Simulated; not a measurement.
# From PBE to G0W0: GaN (honeycomb monolayer), part 2 of 2

Aim: the quasiparticle gap of GaN (honeycomb monolayer), starting from PBE.

PBE, then G0W0 on it, plane waves, PAW. Known limits of the many-body steps: not at the basis limit; coarse mesh for a sheet; no spin-orbit coupling.

So far. Step 2 (The PBE band structure): The gap is indirect, with the least direct gap 0.30 eV higher.

## Step 3: G0W0 on the 9×9×1 mesh

Now the one-shot GW correction: screening in the RPA, then the self-energy of the levels asked for. This step takes PAW set soft_1 files.

This step: G0W0 on PBE, plane waves, PAW; PAW set soft_1.

input.yaml

```yaml
crystal:
  lattice:
    - [3.2121602344, 0.0, 0.0]
    - [-1.6060801172, 2.781812364, 0.0]
    - [0.0, 0.0, 23.2]
  atoms:
    - { symbol: Ga, position: [0.3333333333, 0.6666666667, 0.4999998985] }
    - { symbol: "N", position: [0.6666666667, 0.3333333333, 0.5000001015] }
  periodic: [true, true, false]
kpoints:
  mp_grid: { grid: [9, 9, 1] }
hamiltonian:
  xc: pbe
  pseudopotentials: { kind: paw, paw: { folder: soft_1 } }
scf:
  occupations: { method: fixed }
  convergence: { dr2_threshold: 1.0e-10 }
gw:
  n_empty_bands: 543
  ecut_chi: 110.0
  qp_bands: [v2, c2]
  qp_kpoints: band_edges
  screening: { model: contour_deformation }
```

Command:

```sh
$ dft run input.yaml --threads 3 --pin off --max-ram 92160MiB --backend cuda --events-out ev --progress --plain --runs-dir out --devices 1 --max-vram 13GiB
```

Numbers of over 12 decimals in the logs are rounded to 6 here.

The log of the run:

```text
[...]
GPUs: using 1 of 1 available (devices: 1).
[...]
GPU FFT provider: cuFFT
GPU libraries: cuBLAS 13.8.2, cuFFT 12.4.0, cuSOLVER 12.3.4
Crystal: 2 atoms, lattice volume = 207.307 Å³
Basis set: ecut = 420 eV, 4085 PW (Γ)
Bands: 13, of which v1, the nominal top of the filled ones, is band 9 counted from 1 (8 counted from 0)
Symmetry: 12 space group operations
[...]
k-points: 12 of 81 (time reversal used)
[...]
GPU buffer pool allocated for 92160 grid points (all kernels)
[...]
SCF iter   1: F=—  HF=-4170.025186 eV  |F-HF|=—  |Δ(HF+E_count)|=         —  Δρ=6.16e-2  dr2=1.02e1  ethr=3.10e-3  ⟨swp⟩=6.2  Hψ=929  notcnv=0  defer=22
[...]
SCF iter  12: F=-4167.211753 eV  HF=-4167.211753 eV  |F-HF|=1.82e-12  |Δ(HF+E_count)|=  7.19e-11  Δρ=3.02e-8  dr2=1.50e-12  ethr=1.00e-12  ⟨swp⟩=9.3  Hψ=908  notcnv=0
SCF 1 converged in 12 iterations: F = -4167.211753 eV  dr2 = 1.50e-12
[...]
NSCF: frozen V_eff on 12 k-points, pencils in batches of 32, up to order 52
the band table was solved once the SCF had ended and its energy, with any forces and stress, was formed, with the checks that follow a solve (1321 applications of the Hamiltonian). They found nothing against the state; the energy, forces and stress were not computed again (output.eigenvalues in the input reference)
[...]
NSCF: frozen V_eff on 12 k-points
G₀W₀ screening: q 1/12
[... further progress lines ...]
[...]
SCF converged after 12 iterations
Free energy (F): -4167.211753 eV
[...]
Internal energy: -4167.211753 eV  (E = F + TS)
E sigma→0 (E₀):  -4167.211753 eV
Fermi energy:    -5.293962 eV
[...]
--- Band table (eV; the first three rows and the last of 12) ---
  k-point 0: bands = [... 5 lower, -17.7568, -7.8615, -5.5925, -5.5925, -3.1385, -0.5241 (-0.5277°), -0.1406, 0.6262]
  k-point 1: bands = [... 5 lower, -17.6895, -7.6683, -6.5987, -5.8366, -2.4212, -0.3595 (-0.3620°), 0.1634, 0.8193]
  k-point 2: bands = [... 5 lower, -17.4703, -8.3582, -7.1261, -6.4018, -1.3745, -0.0071 (-0.0075°), 0.9337, 1.3601]
  k-point 11: bands = [... 5 lower, -16.2241, -10.8422, -9.5341, -5.2940, -0.2256, 2.0871, 3.5795, 4.0463]
  ° read free of the cell's end (the report's vacuum.weakly_bound_levels)
--- G₀W₀: contour deformation, 6 samples at zero and on the imaginary axis and 3 off it, 81 q-points, 543 empty bands' worth ---
  eigenvalues of the whole cell's RPA ε∞ on this k-mesh (on a slab, of 1 + 4πα/V) = 1.1015, 1.7341, 1.7341; static W/v taken at q = 0 is 0.749689
  gw.qp_kpoints: band_edges: 8 of 12 stored k-points solved, in 1 pass; an edge of the gap read off the rows below is read off those points alone
    valence top: of the k-points left out ik 7 came nearest to being solved in a further pass, in band 9 (counted from 1, as in the quasiparticle table): it holds the edge there only if its correction is more favourable than any solved in that band by at least 0.624 eV; those differ by 0.173 eV
    conduction bottom: of the k-points left out ik 5 came nearest to being solved in a further pass, in band 10 (counted from 1, as in the quasiparticle table): it holds the edge there only if its correction is more favourable than any solved in that band by at least 1.391 eV; those differ by 0.227 eV
    ik  band        ε_KS         Σx   Σc(E_QP)       V_xc       Z   E_QP_lin       E_QP  E_QP is
     0     8     -5.5925   -24.3640     2.6425   -20.6202  0.7576    -6.7217    -6.6938  root
     0     9     -5.5925   -24.3640     2.6425   -20.6202  0.7576    -6.7217    -6.6938  root
     0    10     -3.1385    -8.7379    -2.7905   -12.5235  0.8112    -2.1253    -2.1433  root
     0    11     -0.5241    -2.2006    -1.4088    -4.1300  0.8762     0.0006    -0.0036  root
     1     8     -6.5987   -23.3544     2.6591   -19.5519  0.7509    -7.7798    -7.7421  root
     1     9     -5.8366   -24.0339     2.6954   -20.2184  0.7556    -6.9867    -6.9567  root
     1    10     -2.4212    -8.7685    -2.6454   -12.3849  0.8064    -1.4315    -1.4503  root
     1    11     -0.3595    -2.5770    -1.5535    -4.7098  0.8664     0.2252     0.2197  root
     3     8     -6.9771   -22.5576     2.9467   -18.4422  0.7449    -8.1846    -8.1458  root
     3     9     -6.3713   -19.1401     2.9757   -14.9196  0.7312    -7.6694    -7.6161  root
     3    10     -0.5032    -7.8110    -3.2954   -12.1759  0.7975     0.5956     0.5663  root
     3    11     -0.0119    -5.8412    -2.9979    -9.7713  0.7969     0.9420     0.9203  root
     4     8     -7.3243   -22.0889     3.0175   -17.8981  0.7416    -8.5377    -8.4975  root
     4     9     -5.7346   -20.2311     2.9128   -16.1528  0.7349    -6.9403    -6.9001  root
     4    10     -0.4363    -5.4683    -3.2233    -9.5461  0.8033     0.4353     0.4183  root
     4    11     -0.0999    -9.0070    -3.6634   -13.8342  0.7928     1.0984     1.0638  root
     6     8     -7.1246   -22.3868     2.9475   -18.2530  0.7431    -8.3541    -8.3109  root
     6     9     -6.6444   -18.7846     3.0286   -14.4860  0.7286    -7.9737    -7.9145  root
     6    10     -0.5637    -7.0446    -3.0111   -11.0527  0.8001     0.4595     0.4333  root
     6    11      0.0929    -5.4354    -2.7565    -9.1062  0.8032     1.0276     1.0071  root
     8     8     -7.9184   -21.5267     3.1211   -17.2060  0.7342    -9.1655    -9.1179  root
     8     9     -5.5623   -20.5720     2.9061   -16.5265  0.7353    -6.7393    -6.7017  root
     8    10     -0.4514    -5.2812    -3.2970    -9.4211  0.8042     0.4079     0.3914  root
     8    11      0.5511    -9.3535    -3.8432   -14.4129  0.7798     1.8123     1.7672  root
    10     8     -8.8825   -20.7301     3.3836   -16.1262  0.7173   -10.1688   -10.1028  root
    10     9     -5.4784   -20.6770     2.8873   -16.6613  0.7358    -6.6431    -6.6068  root
    10    10     -0.2565    -5.4171    -3.4123    -9.7086  0.7985     0.6417     0.6226  root
    10    11      1.5166    -8.8679    -4.0943   -14.1853  0.7534     2.8049     2.7398  root
    11     8     -9.5341   -20.0918     3.6091   -15.2597  0.7036   -10.8335   -10.7572  root
    11     9     -5.2940   -21.0769     2.8851   -17.0944  0.7359    -6.4244    -6.3913  root
    11    10     -0.2256    -5.2395    -3.5395    -9.6559  0.7979     0.6709     0.6512  root
    11    11      2.0871    -9.4951    -4.5185   -15.3101  0.7318     3.4640     3.3836  root
```

It took 31 s on 1 × NVIDIA H100 80GB HBM3 (shared by 6 runs) with 3 threads of AMD EPYC 7R13 (Zen 3), shared host; peak memory 2.3 GiB.

Numbers from this step:

| Item | Value |
| --- | --- |
| bands summed | 552 |
| plane waves in the screening matrix | 549 |
| q-points in the mesh | 81 |
| G0W0 gap on the mesh | 4.248 eV |
| k of the valence top | 0.3333, 0.3333, 0 |
| k of the conduction bottom | 0, 0, 0 |
| starting gap on the mesh | 2.156 eV |
| Z at the valence top | 0.7359 |
| Z at the conduction bottom | 0.8112 |
| least direct G0W0 gap on the computed points | 4.551 eV |

The gap on the mesh goes from 2.16 eV to 4.25 eV, a correction of +2.09 eV. Between the two edge states, bare exchange in place of the xc potential would open the gap by 7.77 eV, and correlation takes back 5.68 eV.

Limits: finite bands, cutoff and mesh; coarse mesh for a sheet; no spin-orbit coupling. v1 is the top filled band, c1 the lowest empty one. The levels before and after the correction (eV, zero at the valence-band top of each column):

```tsv
	conduction bottom	valence top
Kohn-Sham	2.16	0.00
G0W0	4.25	0.00
```

```tsv
	level	occupation	energy (eV)
Kohn-Sham	Γ v2-v1	2	-0.299
Kohn-Sham	Γ c1	0	2.155
Kohn-Sham	Γ c2	0	4.770
Kohn-Sham	(0.333 0.333 0) v2	2	-4.240
Kohn-Sham	(0.333 0.333 0) v1	2	0.000
Kohn-Sham	(0.333 0.333 0) c1	0	5.068
Kohn-Sham	(0.333 0.333 0) c2	0	7.381
G0W0	Γ v2-v1	2	-0.303
G0W0	Γ c1	0	4.248
G0W0	Γ c2	0	6.388
G0W0	(0.333 0.333 0) v2	2	-4.366
G0W0	(0.333 0.333 0) v1	2	0.000
G0W0	(0.333 0.333 0) c1	0	7.043
G0W0	(0.333 0.333 0) c2	0	9.775
```

The parts of the quasiparticle energy at the two band edges (eV; QP = start + Σx + Σc − Vxc):

```tsv
run	edge	start	Σx	Σc	Vxc	Z	QP
G0W0	valence top	-5.29	-21.08	2.89	-17.09	0.74	-6.39
G0W0	conduction bottom	-3.14	-8.74	-2.79	-12.52	0.81	-2.14
```

## Step 4: What spin-orbit coupling does to the gap

Spin-orbit coupling can split or shift the edges; a non-collinear run measures by how much.

This step: DFT, PBE with spin-orbit coupling, plane waves, PAW; PAW set soft_1.

input.yaml

```yaml
crystal:
  lattice:
    - [3.2121602344, 0.0, 0.0]
    - [-1.6060801172, 2.781812364, 0.0]
    - [0.0, 0.0, 23.2]
  atoms:
    - { symbol: Ga, position: [0.3333333333, 0.6666666667, 0.4999998985] }
    - { symbol: "N", position: [0.6666666667, 0.3333333333, 0.5000001015] }
  periodic: [true, true, false]
kpoints:
  mp_grid: { grid: [9, 9, 1] }
  band_path:
    path:
      - [0, 0, 0]
      - [0.5, 0, 0]
      - [0.3333333333333, 0.3333333333333, 0]
      - [0, 0, 0]
    npoints: 10
hamiltonian:
  xc: pbe
  pseudopotentials: { kind: paw_fr, paw: { folder: soft_1 } }
scf:
  occupations: { method: fixed }
  n_extra_bands: 8
magnetization:
  noncollinear: true
  spin_orbit: true
output:
  eigenvalues: true
```

The log of the run:

```text
[...]
GPUs: using 1 of 1 available (devices: 1).
[...]
non-collinear run that drives no moment, with spin-orbit: no starting moment large enough to seed its density (crystal.atoms[].spin), no starting occupations that ask for one, no magnetisation constraint and no magnetic field, so the semilocal B_xc is pinned to zero
[...]
GPU FFT provider: cuFFT
GPU libraries: cuBLAS 13.8.2, cuFFT 12.4.0, cuSOLVER 12.3.4
Crystal: 2 atoms, lattice volume = 207.307 Å³
Basis set: ecut = 420 eV, 4085 PW (Γ)
Bands: 26, of which v1, the nominal top of the filled ones, is band 18 counted from 1 (17 counted from 0)
Symmetry: 12 space group operations + 12 with time reversal
[...]
k-points: 12 of 81 (time reversal used)
Projection manifold: j_resolved (fully-relativistic pseudo-atomic orbitals)
[...]
GPU buffer pool allocated for 92160 grid points (all kernels)
[...]
SCF iter   1: F=—  HF=-4170.102886 eV  |F-HF|=—  |Δ(HF+E_count)|=         —  Δρ=6.16e-2  dr2=1.02e1  dr2_m=0.00e0 (ungated)  ethr=3.10e-3  |M|=0.00e0 ∫|m|=0.00e0 μB  |m|>n=0.0e0 m-floor=0.0e0 τ_xc=0.0e0  β_m=0.30  ⟨swp⟩=6.1  Hψ=1636  notcnv=0  defer=48
[...]
SCF iter   8: F=-4167.292229 eV  HF=-4167.292229 eV  |F-HF|=1.39e-8  |Δ(HF+E_count)|=   2.71e-8  Δρ=2.74e-6  dr2=1.91e-8  dr2_m=0.00e0 (ungated)  ethr=5.56e-10  |M|=0.00e0 ∫|m|=0.00e0 μB  |m|>n=0.0e0 m-floor=0.0e0 τ_xc=0.0e0  ⟨swp⟩=5.3  Hψ=856  notcnv=0
SCF 1 converged in 8 iterations: F = -4167.292229 eV  dr2 = 1.91e-8
[...]
SCF converged after 8 iterations
Magnetization: |M| = 0.0000 μB,  M = (+0.0000, +0.0000, +0.0000) μB
Absolute magnetization: 0.0000 μB (∫|m|)
  site 0: m = (+0.0000, +0.0000, +0.0000) μB, |m| = 0.0000 μB  (R = 0.76 Å)
  site 1: m = (+0.0000, +0.0000, +0.0000) μB, |m| = 0.0000 μB  (R = 0.76 Å)
Free energy (F): -4167.292229 eV
[...]
Internal energy: -4167.292229 eV  (E = F + TS)
E sigma→0 (E₀):  -4167.292229 eV
Fermi energy:    -5.290498 eV
[...]
--- Band table (eV; the first three rows and the last of 12) ---
  k-point 0: bands = [... 14 lower, -5.5989, -5.5989, -5.5868, -5.5868, -3.1382, -3.1382, -0.5240 (-0.5277°), -0.5240 (-0.5277°), ... 4 higher]
  k-point 1: bands = [... 14 lower, -6.5989, -6.5989, -5.8368, -5.8368, -2.4211, -2.4211, -0.3595 (-0.3620°), -0.3595 (-0.3620°), ... 4 higher]
  k-point 2: bands = [... 14 lower, -7.1268, -7.1268, -6.4020, -6.4020, -1.3746, -1.3746, -0.0073 (-0.0077°), -0.0073 (-0.0077°), ... 4 higher]
  k-point 11: bands = [... 14 lower, -9.5665, -9.5038, -5.2975, -5.2905, -0.2281, -0.2269, 2.0830, 2.0915, ... 4 higher]
  ° read free of the cell's end (the report's vacuum.weakly_bound_levels)
```

The job ended after 9.2 s (1 × NVIDIA H100 80GB HBM3 (shared by 6 runs) with 3 threads; peak memory 1 GiB; 6.7 s of CPU time).

Numbers from this step:

- filled bands: 18
- gap: 2.152 eV
- valence top at: K
- conduction bottom at: Γ
- least direct gap: 2.449 eV
- cell height: 23.2 Å
- thickness between outer atoms: 1.78e-15 Å
- ionisation potential (top face): 5.290 eV
- electron affinity (top face): 3.138 eV

The gap is that of PBE.

With spin-orbit coupling the PBE gap goes from 2.155 eV to 2.152 eV, a change of −0.003 eV, read at the same corners and edge points and on the mesh. Added to the G0W0 gap, 4.248 eV, it gives 4.245 eV.

## Step 5: Outcome

```
PBE gap                    : 2.16 eV, indirect
G0W0 gap on the mesh       : 4.25 eV, from k = (0.333, 0.333, 0.000) to k = Γ
with the spin-orbit change : 4.24 eV
GW settings                : 9×9×1 mesh, 543 empty bands, screening to 110 eV, PAW set soft_1 files
known limits               : not at the basis limit; coarse mesh for a sheet
```

In words: G0W0 changes the gap by +2.09 eV, from 2.16 eV to 4.25 eV on the mesh: the valence edge shifts by −1.10 eV and the conduction edge by +1.00 eV on the run's own scale; in a sheet such absolute shifts are far from their band limit. Z is 0.74 and 0.81 at the edges, as usual for well-defined quasiparticles. The GW step took 31 s, about 3.6 times the 8.6 s of the PBE step. The run is at finite bands, cutoff and mesh; with a second rung (552 bands and 110 eV gave 4.25 eV, 1006 bands and 165 eV 4.30 eV), a line in one over the bands estimates the limit at 4.36 eV on this mesh. The mesh in the plane is coarse for a sheet; gap and any exciton binding can still move on denser ones.

[Paths, hosts, dates, memory and timing lines, banners, echoed tables and standing remarks are left out of the program output.]

[Logs are printed without paths, hosts, clocks, repeated set-up lines and the standing remarks that a program may print on its own settings, such as how far it seeks lower states.]

[Runs of the session that timed out or met a known fault of the program may be left out.]

[Cells called generated may have been cut or substituted from an entry of the Crystallography Open Database or the Materials Project.]

[Hosts, paths, dates, database ids (printed as entryN), source tags and the programs' standing remarks are cut or masked in the printed files.]
